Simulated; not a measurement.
# CsI (model cell, started as zinc blende): from the cell to its phonons, part 3 of 3

Aim: the vibrations of CsI (model cell, started as zinc blende), their spectra, and whether the structure is stable.

DFT PBEsol, scalar-relativistic, plane waves, norm-conserving pseudopotentials.

So far. Step 3 (Relaxing to small forces for the phonons): The forces vanish by symmetry and the pressure is 0.000 GPa, within the tolerances set. The cell now holds 78.18 Å³/atom. Step 4 (Modes at Γ): Before it was imposed, the acoustic sum rule was missed by 7.8e-5 eV/Å² and the charge sum rule by 5.1e-4 e. Small misses are needed for a sound result but don't prove that mesh and cutoff are converged. The lowest optical mode is real, 65.9 cm⁻¹. The relaxed cell has a = 8.552 Å (conventional setting).

The structure was built from a prototype and need not be the compound's stable phase.

**5. Phonons on a q mesh**

Stability and thermal properties need the whole zone. Linear response on a 2×2×2 q mesh gives force constants as far as a supercell of that size would, and the tensors from the zone-centre run are typed in so that the long-range dipole term is interpolated apart.

input.yaml

```yaml
crystal:
  lattice:
    - [0.0, 4.2759756431, 4.2759756431]
    - [4.2759756431, 0.0, 4.2759756431]
    - [4.2759756431, 4.2759756431, 0.0]
  atoms:
    - { symbol: Cs, position: [0.0, 0.0, 0.0] }
    - { symbol: I, position: [0.25, 0.25, 0.25] }
kpoints:
  mp_grid: { grid: [4, 4, 4] }
hamiltonian:
  xc: pbesol
  pseudopotentials: { kind: nc }
scf:
  occupations: { method: fixed }
output:
  eigenvalues: true
phonons:
  method: dfpt
  qmesh: [2, 2, 2]
  temperatures: { t_max: 1000, t_step: 50 }
  qpath:
    path:
      - [[0.0, 0.0, 0.0], [-0.5, -0.5, 0.0], [-0.375, -0.375, 0.25]]
      - [[-0.375, 0.0, 0.375], [0.0, 0.0, 0.0], [0.0, 0.0, 0.5], [-0.5, -0.25, 0.25], [-0.5, -0.5, 0.0]]
    npoints: 10
  non_analytic_term:
    high_frequency_dielectric_tensor: [[2.1994, 0.0, 0.0], [0.0, 2.1994, 0.0], [0.0, 0.0, 2.1994]]
    born_effective_charges:
      - { species: Cs, tensor: [[1.0971, 0.0, 0.0], [0.0, 1.0971, 0.0], [0.0, 0.0, 1.0971]] }
      - { species: I, tensor: [[-1.0971, 0.0, 0.0], [0.0, -1.0971, 0.0], [0.0, 0.0, -1.0971]] }
    source: "zone-centre run at this cell"
```

The run is started by

```
dft run input.yaml --threads 4 --pin off --max-ram 7168MiB --backend cpu --events-out ev --progress --plain --runs-dir out
```

Numbers of over 12 decimals in the logs are rounded to 6 here.

The log of the run:

```text
Warning: phonons: the dynamical matrix that this run interpolates holds no multipole term above the dipole-dipole one, and a site of this crystal is no centre of inversion, so its interpolated transverse optical and acoustic branches and sound speeds can stay off near Gamma, and the density of states and the thermodynamics with them. What a run solves at a wave vector of phonons.qpoints, Gamma apart, where the deck admits one, is free of this, and under fd what a larger phonons.supercell samples
[...]
Crystal: 2 atoms, lattice volume = 156.364 Å³
Basis set: ecut = 952.398519 eV, 10417 PW (Γ), exchange–correlation on 128×128×128 points (8 copies of the dense FFT grid, shifted against one another)
Bands: 12, of which v1, the nominal top of the filled ones, is band 8 counted from 1 (7 counted from 0)
Symmetry: 24 space group operations
k-points: 8 of 64 (time reversal used)
[...]
SCF iter   1: F=—  HF=-991.560776 eV  |F-HF|=—  |Δ(HF+E_count)|=         —  Δρ=1.41e-2  dr2=8.19e-1  ethr=3.10e-3  ⟨swp⟩=5.4  Hψ=570  notcnv=0  defer=3
[...]
SCF iter   8: F=-991.261465 eV  HF=-991.261465 eV  |F-HF|=3.14e-11  |Δ(HF+E_count)|=   1.95e-9  Δρ=7.71e-8  dr2=8.64e-12  ethr=1.00e-12  ⟨swp⟩=14.8  Hψ=995  notcnv=0
SCF 1 converged in 8 iterations: F = -991.261465 eV  dr2 = 8.64e-12
[...]
DFPT response loops at q = (0, 0, 0) (fractional): preconditioner auto → none (the input reference at scf.mixing.eps_inf says where Resta's filter doesn't serve); β = 0.50; Broyden in place of MSR1
[...]
SCF converged after 8 iterations
Free energy (F): -991.261465 eV
[...]
Internal energy: -991.261465 eV  (E = F + TS)
E sigma→0 (E₀):  -991.261465 eV
Fermi energy:    -0.587808 eV
[...]
--- Band table (eV; the first three rows and the last of 8) ---
  k-point 0: bands = [... 4 lower, -7.3809, -0.7595, -0.7595, -0.7595, 3.2517, 5.8050, 5.8050, 6.8651]
  k-point 1: bands = [... 4 lower, -7.3508, -0.8239, -0.7203, -0.7203, 3.9443, 5.6072, 5.6072, 6.4194]
  k-point 2: bands = [... 4 lower, -7.3228, -0.8523, -0.6823, -0.6823, 4.9844, 5.1189, 5.7467, 5.7467]
  k-point 7: bands = [... 4 lower, -7.2525, -0.8756, -0.7168, -0.5878, 4.5578, 4.9952, 6.3718, 6.5602]
--- Phonons (Γ-DFPT): 2 representative perturbations + reference (Σ response iterations 4) ---
  ASR residual: 4.778e-5 → 0.000e0 eV/Å²; symmetrization residual: 3.821e-6 eV/Å²
  ASR residual per site (eV/Å²): 3.70e-6 4.78e-5
  Γ frequencies (cm⁻¹): 0.00 0.00 0.00 65.89 65.89 65.89
--- Phonons (arbitrary-q DFPT): 3 irreducible q on the 2×2×2 mesh ---
  q = [0.0000, 0.0000, 0.0000] (star 1, of the zone-centre solve; hermiticity 7.37e-6, symmetrization 5.36e-15): -0.00 0.00 0.00 65.89 65.89 65.89
  q = [0.0000, 0.0000, -0.5000] (star 4, 2 solved perturbations on 24 of 64 k-point pairs; hermiticity 3.05e-6, symmetrization 3.64e-13, the responses' own estimated error 2.7e-4 eV/Å²): 8.88 8.88 50.65 63.55 65.48 65.48
  q = [0.0000, -0.5000, -0.5000] (star 3, 4 solved perturbations in 62 linear systems a pass and spin channel, the states on 18 of 64 k-point pairs; hermiticity 6.50e-8, symmetrization 1.04e-12, the responses' own estimated error 2.8e-4 eV/Å²): 17.05 17.05 56.53 58.22 64.92 64.92
  sum rule: each row above includes the acoustic sum rule's correction from the zone centre's row sums; it moved no ω² by more than (0.32 cm⁻¹)²
  mesh force constants: q→R imaginary residual 1.70e-17; ASR residual 4.778e-5 → 0.000e0 eV/Å²; symmetrization residual 4.441e-16 eV/Å²
  interpolated dispersion: 63 rows × 6 modes
  density of states and harmonic sums: on the 14×14×14 q-mesh, interpolated from the force constants of a 2×2×2 supercell (with the dipole–dipole term of supplied tensors)
  largest difference from the sums on the solved wave vectors: F 9.13e-2 eV, S 1.24e-4 and C_V 3.22e-5 eV/K
  zero-point energy: 0.016844 eV/cell   skipped modes (ω ≤ 0): 3   left out of the sums: 1.82e-4 of the cell's modes: C_V's classical limit lies that fraction below 3 k_B per atom; for a crystal, a wire or a layer, F and S can be off by more, and a phonons.interpolated_qmesh denser along its periods is the remedy for the sampling
```

Run time: 32 s. Hardware: 4 threads of Intel Xeon Platinum 8488C (Sapphire Rapids), shared host; peak memory 1.4 GiB.

Numbers from this step:

- sum-rule residual before enforcement: 4.78e-5 eV/Å²
- lowest frequency on the path: 0 cm⁻¹
- highest frequency on the path or at a solved wavevector: 83.6 cm⁻¹
- mean frequency: 45.3 cm⁻¹
- Debye temperature (second moment): 94 K
- logarithmic mean frequency: 37 cm⁻¹
- lowest mode on the q mesh (acoustic modes at Γ apart): 8.88 cm⁻¹
- zero-point energy per atom: 8.42 meV
- heat capacity at 300 K: 24.82 J/(mol atoms K)
- vibrational entropy at 300 K: 68.15 J/(mol atoms K)

Frequencies (cm⁻¹) solved at each irreducible wavevector; negative means imaginary. Frequencies by wavevector, by row:

| q in reciprocal lattice units | star | mode 1 | mode 2 | mode 3 | mode 4 | mode 5 | mode 6 |
| --- | --- | --- | --- | --- | --- | --- | --- |
| 0 0 0 | 1 | 0 | 0 | 0 | 65.9 | 65.9 | 65.9 |
| 0 0 -0.5 | 4 | 8.9 | 8.9 | 50.6 | 63.5 | 65.5 | 65.5 |
| 0 -0.5 -0.5 | 3 | 17.1 | 17.1 | 56.5 | 58.2 | 64.9 | 64.9 |

Interpolated from a 2×2×2 q mesh, with the LO-TO term (at Γ the limit along the path; where Γ stands inside the path, tables give the limit on arrival). The phonon branches at the labelled points (cm⁻¹):

| point | branch 1 | branch 2 | branch 3 | branch 4 | branch 5 | branch 6 |
| --- | --- | --- | --- | --- | --- | --- |
| Γ | 0 | 0 | 0 | 66 | 66 | 84 |
| halfway | 11 | 11 | 31 | 65 | 65 | 76 |
| X | 17 | 17 | 56 | 58 | 65 | 65 |
| halfway | 16 | 21 | 55 | 57 | 65 | 66 |
| U | 15 | 28 | 50 | 56 | 65 | 67 |
| jump to K | 15 | 28 | 50 | 56 | 65 | 67 |
| halfway | 8 | 20 | 31 | 66 | 66 | 73 |
| Γ | 0 | 0 | 0 | 66 | 66 | 84 |
| halfway | 6 | 6 | 31 | 66 | 66 | 76 |
| L | 9 | 9 | 51 | 64 | 66 | 66 |
| halfway | 14 | 24 | 47 | 60 | 66 | 67 |
| W | 24 | 24 | 52 | 53 | 66 | 67 |
| halfway | 21 | 21 | 54 | 56 | 66 | 66 |
| X | 17 | 17 | 56 | 58 | 65 | 65 |

The phonon branches as a text plot (rows in cm⁻¹):

```
     82 |****                       *******
     78 |    **                  ***       *
     75 |      *                            **
     71 |       *               *             *
     68 |        *      *********              *    **********
     64 |************************************************    ****
     61 |           *       *                      ****
     57 |            *******                           **     ***
     54 |           *  **                                ******
     51 |                **                     *****    ***
     47 |         **       *                   *     ****
     44 |        *          *
     40 |                    **               *
     37 |       *              *             *
     33 |      *                            *
     30 |                 ***   *
     26 |    **          *   **  *         *           ****
     23 |              **      *                     **  *****
     19 |   *         *         * **      *             *     **
     16 |        **********      *                  *  *        *
     12 |  *   **          ****   ***    *         ****
      9 |    **                **   **       *******
      5 | ***                    *** *  * ***
      2 |**                         ******
         Γ           X  U|K            Γ         L        W     X
```

The phonon density of states has structure finer than the step of the table below, so its rows give means over 5 cm⁻¹, whole bins alone (the curve runs from 0.5 to 83.5 cm⁻¹). Peaks (cm⁻¹: height): 65.5: 1.23.

Tetrahedra on a 14×14×14 mesh, mean over bins of 1 cm-1. Interpolated from a 2×2×2 q mesh. Phonon density of states against wavenumber; means over each step:

wavenumber (cm⁻¹), phonon density of states (1/cm⁻¹/cell) and a bar:
```
        5       0.02 #
       10       0.10 #######
       15       0.12 ########
       20       0.08 #####
       25       0.07 #####
       30       0.03 #
       35       0.02 #
       40       0.03 ##
       45       0.07 ####
       50       0.04 ##
       55       0.02 #
       60       0.06 ####
       65       0.41 ##############################
       70       0.07 ####
       75       0.02 #
       80       0.01
```

The partial phonon density of states has structure finer than the step of the table below, so its rows give means over 5 cm⁻¹, whole bins alone (the curve runs from -10 to 95.1 cm⁻¹). Peaks (cm⁻¹: height): Cs 13.1: 0.0600, 66.0: 0.212; I 13.1: 0.0604, 46.8: 0.0401, 66.0: 0.205.

Phonopy on the run's constants, 11x11x11 mesh, Gaussian sigma 2.0 cm-1. Interpolated from a 2×2×2 q mesh. Table of partial phonon density of states by wavenumber; means over each step; values in 1/cm⁻¹/cell:

| wavenumber (cm⁻¹) | Cs | I |
| --- | --- | --- |
| -5 | 3.7e-5 | 3.5e-5 |
| 0 | 0.00179 | 0.00172 |
| 5 | 0.0156 | 0.0153 |
| 10 | 0.0479 | 0.0477 |
| 15 | 0.0559 | 0.0567 |
| 20 | 0.0407 | 0.0418 |
| 25 | 0.0333 | 0.0349 |
| 30 | 0.0173 | 0.0182 |
| 35 | 0.0106 | 0.0112 |
| 40 | 0.0166 | 0.0184 |
| 45 | 0.0278 | 0.0340 |
| 50 | 0.0192 | 0.0262 |
| 55 | 0.0164 | 0.0139 |
| 60 | 0.0420 | 0.0351 |
| 65 | 0.168 | 0.162 |
| 70 | 0.0670 | 0.0634 |
| 75 | 0.0122 | 0.0119 |
| 80 | 0.00640 | 0.00648 |
| 85 | 0.00108 | 0.00112 |
| 90 | 1.0e-5 | 1.1e-5 |

Second derivatives of the energy by pair, one row for each kind of neighbour of each atom listed. Each entry sums the pair over the periodic images of the supercell that the q mesh stands for, and in a polar crystal it holds the long-range dipole part too. Force constants by pair, by row:

| atom | neighbour | distance (Å) | third of the trace (eV/Å²) | along the pair's line (eV/Å²) |
| --- | --- | --- | --- | --- |
| Cs1 | itself | 0 | 1.251 | – |
| Cs1 | I | 3.703 | -0.2681 | -0.7277 |
| Cs1 | Cs | 6.047 | -0.033 | -0.1782 |
| Cs1 | I | 7.091 | 0.009 | 0.013 |
| I2 | itself | 0 | 1.161 | – |
| I2 | Cs | 3.703 | -0.2681 | -0.7277 |
| I2 | I | 6.047 | -0.0185 | -0.1347 |
| I2 | Cs | 7.091 | 0.009 | 0.013 |

Harmonic thermodynamic functions per atom, from the density of states. Interpolated from a 2×2×2 q mesh. Thermodynamic functions, by row:

| T (K) | F_vib (meV/atom) | S (J/mol-atom/K) | C_V (J/mol-atom/K) |
| --- | --- | --- | --- |
| 0 | 8.42 | 0 | 0 |
| 50 | 1.92 | 25.45 | 21.14 |
| 100 | -15.75 | 41.23 | 23.87 |
| 200 | -68.19 | 58.11 | 24.66 |
| 300 | -134 | 68.15 | 24.82 |
| 400 | -208.5 | 75.29 | 24.87 |
| 500 | -289.5 | 80.85 | 24.89 |
| 600 | -375.7 | 85.39 | 24.91 |
| 700 | -466.2 | 89.23 | 24.92 |
| 800 | -560.5 | 92.56 | 24.92 |
| 900 | -658 | 95.49 | 24.93 |
| 1000 | -758.3 | 98.12 | 24.93 |

Harmonic mean-square displacement, third of the trace. Interpolated from a 2×2×2 q mesh. Mean square displacements, by row:

| T (K) | Cs1 U_eq (Å²) | I2 U_eq (Å²) |
| --- | --- | --- |
| 0 | 0.00468 | 0.00493 |
| 100 | 0.04992 | 0.05191 |
| 300 | 0.149 | 0.1549 |
| 600 | 0.2978 | 0.3096 |

Symmetry leaves 3 wavevectors to solve. The lowest mode among them, the acoustic zeros apart, lies at q = (0, 0, -0.5) and is real, 8.9 cm⁻¹.

**6. What came out**

| Item | Value |
| --- | --- |
| space group after relaxation (within 0.01 Å) | F-43m |
| volume per atom | 78.2 Å³ |
| gap on the k-mesh | 3.84 eV |
| highest optical mode at the zone centre (no LO-TO term) | 65.9 cm⁻¹ |
| top of the zone-centre spectrum with the field | 83.6 cm⁻¹ |
| lowest optical zone-centre mode | 65.9 cm⁻¹ |
| mean high-frequency dielectric constant | 2.20 |
| mean static dielectric constant | 3.54 |
| largest Born charge (third of the trace) | 1.10 e |
| lowest mode on the q mesh (acoustic modes at Γ apart) | 8.9 cm⁻¹ |
| highest frequency on the path or at a solved wavevector | 83.6 cm⁻¹ |
| zero-point energy per atom | 8.42 meV |
| heat capacity at 300 K | 24.8 J/(mol atoms K) |
| vibrational entropy at 300 K | 68.1 J/(mol atoms K) |
| Debye temperature (second moment) | 94 K |
| imaginary modes on the 2×2×2 q mesh | none |

In words: The structure is a minimum as far as tested: no mode is imaginary at the 3 irreducible wavevectors of the 2×2×2 mesh, and the softest away from the acoustic zeros lies at 9 cm⁻¹. Without the field, the optical modes at Γ form one degenerate level at 66 cm⁻¹. With the macroscopic field of the longitudinal modes the top of the zone-centre spectrum lies at 84 cm⁻¹, against 66 cm⁻¹ without it. Lattice motion raises the mean dielectric constant from 2.199 to 3.543. The strongest infrared line is at 66 cm⁻¹. Averaged over orientations, the strongest Raman line at 532 nm and 300 K is at 66 cm⁻¹, among the modes without the field; their longitudinal partners can be Raman active too. The program warns that the interpolation holds no quadrupole term, so branches close to Γ can be off in this crystal. Spin-orbit coupling is left out, which can matter for the heavy elements here. The starting cell was built on a prototype and not taken from a measurement, so the phase need not exist. These are harmonic frequencies at zero temperature: anharmonic shifts, linewidths and thermal expansion are left out.

[Logs are printed without paths, hosts, clocks, repeated set-up lines and the standing remarks that a program may print on its own settings, such as how far it seeks lower states.]

[Hosts, paths, dates, database ids (printed as entryN), source tags and the programs' standing remarks are cut or masked in the printed files.]
